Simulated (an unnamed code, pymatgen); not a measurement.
# Co2Rh2C: diffraction from a script

Wanted: positions, intensities and indices of the lines of Co2Rh2C. The structure is made up (other elements in a known structure type) and was relaxed with DFT (PBEsol) in that symmetry; it need not be stable.

Library: pymatgen 2026.9.24; kinematic powder X-ray diffraction, neutral independent atoms without anomalous dispersion, Lorentz-polarisation factor of an unpolarised beam without monochromator.

## Run 1: Mo Kα (mean) X-rays, λ = 0.71073 Å

File run.py:

```python
from pymatgen.analysis.diffraction.xrd import XRDCalculator
from pymatgen.core import Lattice, Structure

s = Structure.from_spacegroup(
    "P4/mmm", Lattice.tetragonal(3.78261, 3.91877),
    ["Rh", "Rh", "Co", "C"],
    [[0.5, 0.5, 0],
     [0, 0, 0],
     [0, 0.5, 0.5],
     [0.5, 0.5, 0.5]], tol=1e-3)
print(s.composition.formula, "|", len(s), "sites | density %.3f g/cm^3" % s.density)
calc = XRDCalculator(wavelength="MoKa")
pat = calc.get_pattern(s, two_theta_range=(1, 50))
from math import pi
print("  2theta        Q        d        I  hkl")
for tt, d, i, hkls in zip(pat.x, pat.d_hkls, pat.y, pat.hkls):
    if i >= 0.1:
        print(f"{tt:8.3f} {2 * pi / d:8.4f} {d:8.4f} {i:8.2f}  " + " ".join("(" + " ".join(map(str, h["hkl"])) + ")x%d" % h["multiplicity"] for h in hkls))
```

```console
$ python run.py
```

```text
Co2 Rh2 C1 | 5 sites | density 9.942 g/cm^3
  2theta        Q        d        I  hkl
  10.406   1.6034   3.9188     5.65  (0 0 1)x2
  10.781   1.6611   3.7826     0.28  (1 0 0)x4
  15.005   2.3087   2.7216     0.20  (1 0 1)x8
  15.270   2.3491   2.6747     7.51  (1 1 0)x4
  18.513   2.8441   2.2092   100.00  (1 1 1)x8
  20.899   3.2067   1.9594    19.93  (0 0 2)x2
  21.660   3.3221   1.8913    35.91  (2 0 0)x4
  24.084   3.6888   1.7033     3.01  (2 0 1)x8
  25.985   3.9751   1.5806     3.57  (1 1 2)x8
  30.276   4.6173   1.3608    25.34  (2 0 2)x8
  30.820   4.6982   1.3374    11.94  (2 2 0)x4
  31.572   4.8101   1.3063     0.36  (0 0 3)x2
  32.612   4.9643   1.2657     1.31  (2 2 1)x8
  34.565   5.2528   1.1962     1.53  (3 1 0)x8
  35.247   5.3530   1.1738    13.76  (1 1 3)x8
  36.193   5.4920   1.1441    25.07  (3 1 1)x16
  37.534   5.6883   1.1046    12.11  (2 2 2)x8
  38.614   5.8458   1.0748     0.80  (2 0 3)x8
  40.739   6.1542   1.0210     1.87  (3 1 2)x16
  42.536   6.4134   0.9797     1.93  (0 0 4)x2
  44.146   6.6443   0.9457     3.37  (4 0 0)x4
  44.703   6.7238   0.9345     0.53  (2 2 3)x8
  45.449   6.8301   0.9199     0.69  (1 1 4)x8
  45.483   6.8350   0.9193     0.51  (4 0 1)x8
  46.979   7.0473   0.8916     0.32  (3 3 0)x4
  47.510   7.1224   0.8822     9.34  (3 1 3)x16
  48.222   7.2228   0.8699     4.88  (2 0 4)x8
  48.255   7.2274   0.8694     4.41  (3 3 1)x8
  49.324   7.3776   0.8517     4.50  (4 0 2)x8
  49.687   7.4285   0.8458     4.38  (4 2 0)x8
```

It took 1.1 s on 4 threads of Arm Neoverse V2, on a shared host, peak memory 0.18 GiB.

30 lines are printed; the strongest is 111 at 18.51° (d = 2.209 Å).

**Reading.** The cell of run 1 is tetragonal, P4/mmm. In the true structure no condition holds for general hkl: the lattice is primitive. The space group sets no further condition on zones or rows. Absences alone leave P4, P-4, P4/m, P422, P4mm, P-42m, P-4m2 and P4/mmm; intensities must choose among them.

[Logs are printed without paths, hosts, clocks, repeated set-up lines and the standing remarks that a program may print on its own settings, such as how far it seeks lower states.]

[A formula made up here can match a known compound.]
